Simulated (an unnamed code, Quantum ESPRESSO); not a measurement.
# Mode couplings of ZrSc in the Bh ordering in a second program, part 2 of 7

Each step names its level of theory.

So far. Step 2 (Relaxing tightly for phonons): The largest force is now zero by symmetry and the largest stress component 0.0069 GPa. Step 3 (Ground state with pw.x): With these potentials, mesh and smearing the cell is at 0.081 GPa. The relaxed cell has a = 3.183, c = 5.015 Å (conventional setting).

The structure was built from a prototype and need not be the compound's stable phase.

## (4) Second program, linear response: cold smearing of 0.2 eV

Level of this step: DFT LDA, scalar-relativistic, plane waves, GBRV ultrasoft pseudopotentials (Quantum ESPRESSO).

ph.x gives each mode's frequency and linewidth; λ of a mode follows from Gaussian double-delta sums over the k mesh, here at four widths.

The input, ph.in:

```
phonons and couplings
 &inputph
    prefix='x',
    outdir='./tmp',
    tr2_ph=1.0d-15,
    fildyn='x.dyn',
    fildvscf='dvscf',
    ldisp=.true.,
    nq1=2,
    nq2=2,
    nq3=2,
    electron_phonon='simple',
    el_ph_ngauss=0,
    el_ph_sigma=0.00734986,
    el_ph_nsigma=4,
    alpha_mix(1)=0.5,
    amass(1)=44.9559,
    amass(2)=91.224,
 /
```

Launch:

```
> OMP_NUM_THREADS=1 mpirun -n 4 ph.x -nk 4 -in ph.in > ph.x.log
```

The log of the run:

```text
[banner, memory and clock lines left out]
Program PHONON v.7.5

     ./tmp/x.save/

     IMPORTANT: XC functional enforced from input :
     Exchange-correlation= PZ
                           (   1   1   0   0   0   0   0)
     Any further DFT definition will be discarded
     Please, verify this is what you really want

     G-vector sticks info

     Check: negative core charge=   -0.000002

     negative rho (up, down):  6.118E-02 0.000E+00
     Reading collected, re-writing distributed wavefunctions in ./tmp/

     Dynamical matrices for ( 2, 2, 2)  uniform grid of q-points
     (   4 q-points):
       N         xq(1)         xq(2)         xq(3)
       1   0.000000000   0.000000000   0.000000000
       2   0.000000000   0.000000000  -0.317312432
       3   0.000000000  -0.577350269   0.000000000
       4   0.000000000  -0.577350269  -0.317312432

     Number and degeneracy of irreps per q-point
       N         xq(1)         xq(2)         xq(3)   N irreps
       1   0.000000000   0.000000000   0.000000000       4
        2   2   1   1
       2   0.000000000   0.000000000  -0.317312432       4
        1   1   2   2
       3   0.000000000  -0.577350269   0.000000000       6
     No degeneracy
       4   0.000000000  -0.577350269  -0.317312432       6
     No degeneracy

     Saving dvscf to file. Distribute only q points, not irreducible representations.

     Calculation of q =    0.0000000   0.0000000   0.0000000

     phonons and couplings

     bravais-lattice index     =            4
     lattice parameter (alat)  =       6.0147  a.u.
     unit-cell volume          =     296.9345 (a.u.)^3
     number of atoms/cell      =            2
     number of atomic types    =            2
     kinetic-energy cut-off    =      45.0000  Ry
     charge density cut-off    =     360.0000  Ry
     convergence threshold     =      1.0E-15
     beta                      =       0.5000
     number of iterations used =            4
     Exchange-correlation= PZ
                           (   1   1   0   0   0   0   0)

     celldm(1)=    6.01472  celldm(2)=    0.00000  celldm(3)=    1.57573
     celldm(4)=    0.00000  celldm(5)=    0.00000  celldm(6)=    0.00000

     crystal axes: (cart. coord. in units of alat)
               a(1) = (  1.0000  0.0000  0.0000 )
               a(2) = ( -0.5000  0.8660  0.0000 )
               a(3) = (  0.0000  0.0000  1.5757 )

     reciprocal axes: (cart. coord. in units 2 pi/alat)
               b(1) = (  1.0000  0.5774 -0.0000 )
               b(2) = (  0.0000  1.1547  0.0000 )
               b(3) = (  0.0000 -0.0000  0.6346 )

     Atoms inside the unit cell:

     Cartesian axes

     site n.  atom      mass           positions (alat units)
        1  Sc     44.9559   tau(    1) = (   -0.00000    0.57735    0.39393  )
        2  Zr     91.2240   tau(    2) = (    0.50000    0.28868    1.18180  )

     Computing dynamical matrix for
                    q = (   0.0000000   0.0000000   0.0000000 )

     13 Sym.Ops. (with q -> -q+G )

     G cutoff =  329.8938  (  34233 G-vectors)     FFT grid: ( 40, 40, 60)
     G cutoff =  164.9469  (  12047 G-vectors)  smooth grid: ( 25, 25, 48)

     number of k points=    30  Marzari-Vanderbilt smearing, width (Ry)=  0.0147

     PseudoPot. # 1 for Sc read from file:
     ./pseudo/Sc.upf
     Pseudo is Ultrasoft + core correction, Zval = 11.0
     Using radial grid of  849 points,  6 beta functions with:
                l(1) =   0
                l(2) =   0
                l(3) =   1
                l(4) =   1
                l(5) =   2
                l(6) =   2
     Q(r) pseudized with  6 coefficients,  rinner =    1.200   1.200   1.200
                                                       1.200   1.200

     PseudoPot. # 2 for Zr read from file:
     ./pseudo/Zr.upf
     Pseudo is Ultrasoft + core correction, Zval = 12.0
     Using radial grid of  887 points,  6 beta functions with:
                l(1) =   0
                l(2) =   0
                l(3) =   1
                l(4) =   1
                l(5) =   2
                l(6) =   2
     Q(r) pseudized with  6 coefficients,  rinner =    1.200   1.200   1.200
                                                       1.200   1.200

     Mode symmetry, D_3h (-62m) point group:

     Atomic displacements:
     There are    4 irreducible representations

     Representation     1      2 modes -  To be done

     Representation     2      2 modes -  To be done

     Representation     3      1 modes -  To be done

     Representation     4      1 modes -  To be done

     Alpha used in Ewald sum =   2.8000

     negative rho (up, down):  6.118E-02 0.000E+00

     Representation #   1 modes #   1   2

     Self-consistent Calculation

     Pert. #  1: Fermi energy shift (Ry) =    -1.0842E-19    -1.2539E-37
     Pert. #  2: Fermi energy shift (Ry) =    -2.8912E-19    -6.2693E-38

      thresh= 1.000E-02 alpha_mix =  0.500 |ddv_scf|^2 =  9.157E-07

     Pert. #  1: Fermi energy shift (Ry) =    -2.3491E-19     2.4489E-40
     Pert. #  2: Fermi energy shift (Ry) =     9.0350E-21    -2.4489E-40

      thresh= 9.569E-05 alpha_mix =  0.500 |ddv_scf|^2 =  2.163E-08

     Pert. #  1: Fermi energy shift (Ry) =     9.5771E-19    -1.0714E-40
     Pert. #  2: Fermi energy shift (Ry) =    -2.8460E-19    -9.1835E-41

      thresh= 1.471E-05 alpha_mix =  0.500 |ddv_scf|^2 =  1.051E-09

     Pert. #  1: Fermi energy shift (Ry) =     9.0350E-21     3.0612E-41
     Pert. #  2: Fermi energy shift (Ry) =    -3.0719E-19     1.5306E-41

      thresh= 3.242E-06 alpha_mix =  0.500 |ddv_scf|^2 =  4.338E-12

     Pert. #  1: Fermi energy shift (Ry) =     9.0350E-21    -6.6963E-42
     Pert. #  2: Fermi energy shift (Ry) =    -2.6653E-19    -4.7831E-42

      thresh= 2.083E-07 alpha_mix =  0.500 |ddv_scf|^2 =  4.258E-13

     Pert. #  1: Fermi energy shift (Ry) =     1.8070E-20    -3.3482E-42
     Pert. #  2: Fermi energy shift (Ry) =    -1.8974E-19    -2.3915E-42

      thresh= 6.525E-08 alpha_mix =  0.500 |ddv_scf|^2 =  3.633E-15

     Pert. #  1: Fermi energy shift (Ry) =     7.8605E-19    -3.3482E-42
     Pert. #  2: Fermi energy shift (Ry) =    -1.5811E-19    -2.3915E-42

      thresh= 6.028E-09 alpha_mix =  0.500 |ddv_scf|^2 =  2.736E-16

     End of self-consistent calculation

     Convergence has been achieved

     Representation #   2 modes #   3   4

     Self-consistent Calculation

     Pert. #  1: Fermi energy shift (Ry) =     1.4456E-18    -2.3510E-38
     Pert. #  2: Fermi energy shift (Ry) =     2.8912E-19     0.0000E+00

      thresh= 1.000E-02 alpha_mix =  0.500 |ddv_scf|^2 =  1.692E-06

[...]
1.200   1.200

     atomic species   valence    mass     pseudopotential
     Sc               11.00    44.95590     Sc( 1.00)
     Zr               12.00    91.22400     Zr( 1.00)

     12 Sym. Ops. (no inversion) found

   Cartesian axes

     site n.     atom                  positions (alat units)
         1        Sc     tau(   1) = (  -0.0000000   0.5773503   0.3939335  )
         2        Zr     tau(   2) = (   0.5000000   0.2886751   1.1818005  )

     number of k points=   126  Marzari-Vanderbilt smearing, width (Ry)=  0.0147

     Number of k-points >= 100: set verbosity='high' to print them.

     Dense  grid:    34233 G-vectors     FFT dimensions: (  40,  40,  60)

     Smooth grid:    12047 G-vectors     FFT dimensions: (  25,  25,  48)

     Check: negative core charge=   -0.000002

     The potential is recalculated from file :
     ./tmp/_ph0/x.q_4/x.save/charge-density

     negative rho (up, down):  6.118E-02 0.000E+00
     Starting wfcs are   26 atomic wfcs

     Band Structure Calculation
     Davidson diagonalization with overlap

     ethr =  4.35E-11,  avg # of iterations = 14.6

     End of band structure calculation

     Number of k-points >= 100: set verbosity='high' to print the bands.

     the Fermi energy is    12.4383 ev

     Writing config to output data dir ./tmp/_ph0/x.q_4/x.save/ :
     XML data file

     phonons and couplings

     bravais-lattice index     =            4
     lattice parameter (alat)  =       6.0147  a.u.
     unit-cell volume          =     296.9345 (a.u.)^3
     number of atoms/cell      =            2
     number of atomic types    =            2
     kinetic-energy cut-off    =      45.0000  Ry
     charge density cut-off    =     360.0000  Ry
     convergence threshold     =      1.0E-15
     beta                      =       0.5000
     number of iterations used =            4
     Exchange-correlation= PZ
                           (   1   1   0   0   0   0   0)

     celldm(1)=    6.01472  celldm(2)=    0.00000  celldm(3)=    1.57573
     celldm(4)=    0.00000  celldm(5)=    0.00000  celldm(6)=    0.00000

     crystal axes: (cart. coord. in units of alat)
               a(1) = (  1.0000  0.0000  0.0000 )
               a(2) = ( -0.5000  0.8660  0.0000 )
               a(3) = (  0.0000  0.0000  1.5757 )

     reciprocal axes: (cart. coord. in units 2 pi/alat)
               b(1) = (  1.0000  0.5774 -0.0000 )
               b(2) = (  0.0000  1.1547  0.0000 )
               b(3) = (  0.0000 -0.0000  0.6346 )

     Atoms inside the unit cell:

     Cartesian axes

     site n.  atom      mass           positions (alat units)
        1  Sc     44.9559   tau(    1) = (   -0.00000    0.57735    0.39393  )
        2  Zr     91.2240   tau(    2) = (    0.50000    0.28868    1.18180  )

     Computing dynamical matrix for
                    q = (   0.0000000  -0.5773503  -0.3173124 )

      5 Sym.Ops. (with q -> -q+G )

     G cutoff =  329.8938  (  34233 G-vectors)     FFT grid: ( 40, 40, 60)
     G cutoff =  164.9469  (  12047 G-vectors)  smooth grid: ( 25, 25, 48)

     number of k points=   126  Marzari-Vanderbilt smearing, width (Ry)=  0.0147

     PseudoPot. # 1 for Sc read from file:
     ./pseudo/Sc.upf
     Pseudo is Ultrasoft + core correction, Zval = 11.0
     Using radial grid of  849 points,  6 beta functions with:
[...]
l(5) =   2
                l(6) =   2
     Q(r) pseudized with  6 coefficients,  rinner =    1.200   1.200   1.200
                                                       1.200   1.200

     PseudoPot. # 2 for Zr read from file:
     ./pseudo/Zr.upf
     Pseudo is Ultrasoft + core correction, Zval = 12.0
     Using radial grid of  887 points,  6 beta functions with:
                l(1) =   0
                l(2) =   0
                l(3) =   1
                l(4) =   1
                l(5) =   2
                l(6) =   2
     Q(r) pseudized with  6 coefficients,  rinner =    1.200   1.200   1.200
                                                       1.200   1.200

     Atomic displacements:
     There are    6 irreducible representations

     Representation     1      1 modes -  To be done

     Representation     2      1 modes -  To be done

     Representation     3      1 modes -  To be done

     Representation     4      1 modes -  To be done

     Representation     5      1 modes -  To be done

     Representation     6      1 modes -  To be done

     Alpha used in Ewald sum =   2.8000

     negative rho (up, down):  6.118E-02 0.000E+00

     Representation #   1 mode #   1

     Self-consistent Calculation

[...]
End of self-consistent calculation

     Convergence has been achieved

     Representation #   2 mode #   2

     Self-consistent Calculation

[...]
End of self-consistent calculation

     Convergence has been achieved

     Representation #   3 mode #   3

     Self-consistent Calculation

[...]
End of self-consistent calculation

     Convergence has been achieved

     Representation #   4 mode #   4

     Self-consistent Calculation

[...]
End of self-consistent calculation

     Convergence has been achieved

     Representation #   5 mode #   5

     Self-consistent Calculation

[...]
End of self-consistent calculation

     Convergence has been achieved

     Representation #   6 mode #   6

     Self-consistent Calculation

[...]
thresh= 2.841E-04 alpha_mix =  0.500 |ddv_scf|^2 =  9.054E-08

      thresh= 3.009E-05 alpha_mix =  0.500 |ddv_scf|^2 =  2.396E-09

      thresh= 4.895E-06 alpha_mix =  0.500 |ddv_scf|^2 =  1.055E-10

      thresh= 1.027E-06 alpha_mix =  0.500 |ddv_scf|^2 =  1.515E-12

      thresh= 1.231E-07 alpha_mix =  0.500 |ddv_scf|^2 =  3.459E-14

      thresh= 1.860E-08 alpha_mix =  0.500 |ddv_scf|^2 =  7.933E-15

      thresh= 8.907E-09 alpha_mix =  0.500 |ddv_scf|^2 =  3.410E-15

      thresh= 5.839E-09 alpha_mix =  0.500 |ddv_scf|^2 =  6.290E-17

     End of self-consistent calculation

     Convergence has been achieved

     Number of q in the star =    3
     List of q in the star:
          1   0.000000000  -0.577350269  -0.317312432
          2   0.500000000   0.288675135   0.317312432
          3  -0.500000000   0.288675135   0.317312432

     Diagonalizing the dynamical matrix

     q = (    0.000000000  -0.577350269  -0.317312432 )

 **************************************************************************
     freq (    1) =       1.536845 [THz] =      51.263638 [cm-1]
     freq (    2) =       3.878453 [THz] =     129.371260 [cm-1]
     freq (    3) =       4.041142 [THz] =     134.797979 [cm-1]
     freq (    4) =       4.540967 [THz] =     151.470347 [cm-1]
     freq (    5) =       6.126521 [THz] =     204.358731 [cm-1]
     freq (    6) =       6.289913 [THz] =     209.808929 [cm-1]
 **************************************************************************

     Gaussian Broadening:   0.007 Ry, ngauss=   0
     DOS = 23.801116 states/spin/Ry/Unit Cell at Ef= 12.438641 eV
     double delta at Ef =**********
[...]
Gaussian Broadening:   0.015 Ry, ngauss=   0
     DOS = 22.514196 states/spin/Ry/Unit Cell at Ef= 12.438970 eV
     double delta at Ef =947.009959
[...]
Gaussian Broadening:   0.022 Ry, ngauss=   0
     DOS = 20.285503 states/spin/Ry/Unit Cell at Ef= 12.450623 eV
     double delta at Ef =766.417507
[...]
lambda(    5)=  0.1224   gamma=   89.00 GHz
     lambda(    6)=  0.0534   gamma=   40.91 GHz

     Gaussian Broadening:   0.029 Ry, ngauss=   0
     DOS = 18.968786 states/spin/Ry/Unit Cell at Ef= 12.463730 eV
     double delta at Ef =679.379029
     lambda(    1)=  1.8886   gamma=   80.80 GHz
     lambda(    2)=  0.1045   gamma=   28.48 GHz
     lambda(    3)=  0.0794   gamma=   23.48 GHz
     lambda(    4)=  0.0605   gamma=   22.61 GHz
     lambda(    5)=  0.0983   gamma=   66.85 GHz
     lambda(    6)=  0.0555   gamma=   39.74 GHz
```

This step gave:

| Property | Result |
| --- | --- |
| highest frequency, solved or plainly interpolated | 217.8 cm⁻¹ |
| omega log against width | 11.25, 9.557, 9.491, 9.577 meV, at widths 0.1 to 0.4 eV |

As ph.x prints them, no sum rule imposed; at the zone centre the sum is no linewidth. Double-delta sums:

```csv
q1,q2,q3,star,mode,omega (meV),"lambda_q, sigma 0.1 eV","lambda_q, sigma 0.2 eV","lambda_q, sigma 0.3 eV","lambda_q, sigma 0.4 eV",half width at sigma 0.2 (meV)
0,0,0,1,1,-1.152,0,0,0,0,2.07e-4
0,0,0,1,2,-1.013,0,0,0,0,4.14e-5
0,0,0,1,3,-1.013,0,0,0,0,4.14e-5
0,0,0,1,4,13.02,0.5584,0.2547,0.1827,0.1563,0.2244
0,0,0,1,5,13.02,0.5584,0.2547,0.1827,0.1563,0.2244
0,0,0,1,6,20.28,0.2499,0.1926,0.2005,0.2078,0.412
0,0,0.5,1,1,8.593,0.0089,0.0343,0.0428,0.0616,0.01315
0,0,0.5,1,2,8.593,0.0089,0.0343,0.0428,0.0616,0.01315
0,0,0.5,1,3,10.97,0.1656,0.1198,0.0935,0.0801,0.07498
0,0,0.5,1,4,10.97,0.1656,0.1198,0.0935,0.0801,0.07498
0,0,0.5,1,5,16.22,0.1188,0.1579,0.1281,0.1055,0.216
0,0,0.5,1,6,23.36,0.0339,0.072,0.0625,0.0528,0.2042
0,0.5,0,3,1,11.21,0.1045,0.1914,0.2526,0.2859,0.125
0,0.5,0,3,2,11.59,0.3578,0.1657,0.148,0.157,0.1157
0,0.5,0,3,3,12.08,1.306,1.006,0.7818,0.6391,0.7626
0,0.5,0,3,4,21.05,0.2151,0.1593,0.136,0.1232,0.3668
0,0.5,0,3,5,23.32,0.0411,0.0295,0.0392,0.0463,0.08346
0,0.5,0,3,6,27,0.1458,0.1169,0.0949,0.0829,0.4432
0,0.5,0.5,3,1,6.356,1.343,2.383,2.141,1.889,0.5004
0,0.5,0.5,3,2,16.04,0.126,0.1034,0.0977,0.1045,0.1383
0,0.5,0.5,3,3,16.71,0.0125,0.039,0.0634,0.0794,0.05662
0,0.5,0.5,3,4,18.78,0.1286,0.084,0.0684,0.0605,0.154
0,0.5,0.5,3,5,25.34,0.2669,0.1677,0.1224,0.0983,0.5596
0,0.5,0.5,3,6,26.01,0.0271,0.0472,0.0534,0.0555,0.1662
```

Mean over the q mesh without its centre; few wavevectors enter, so none of the widths can be taken as converged. Coupling constant λ, lambda against Gaussian width:

```csv
Gaussian width (eV),"coupling constant λ, lambda"
0.100,1.82
0.200,2.00
0.300,1.78
0.400,1.61
```

λ runs from 1.82 at 0.1 eV to 1.61 at 0.4 eV.

[end of part 2 of 7]

[Logs are printed without paths, hosts, clocks, repeated set-up lines and the standing remarks that a program may print on its own settings, such as how far it seeks lower states.]

[Hosts, paths, dates, database ids (printed as entryN), source tags and the programs' standing remarks are cut or masked in the printed files.]
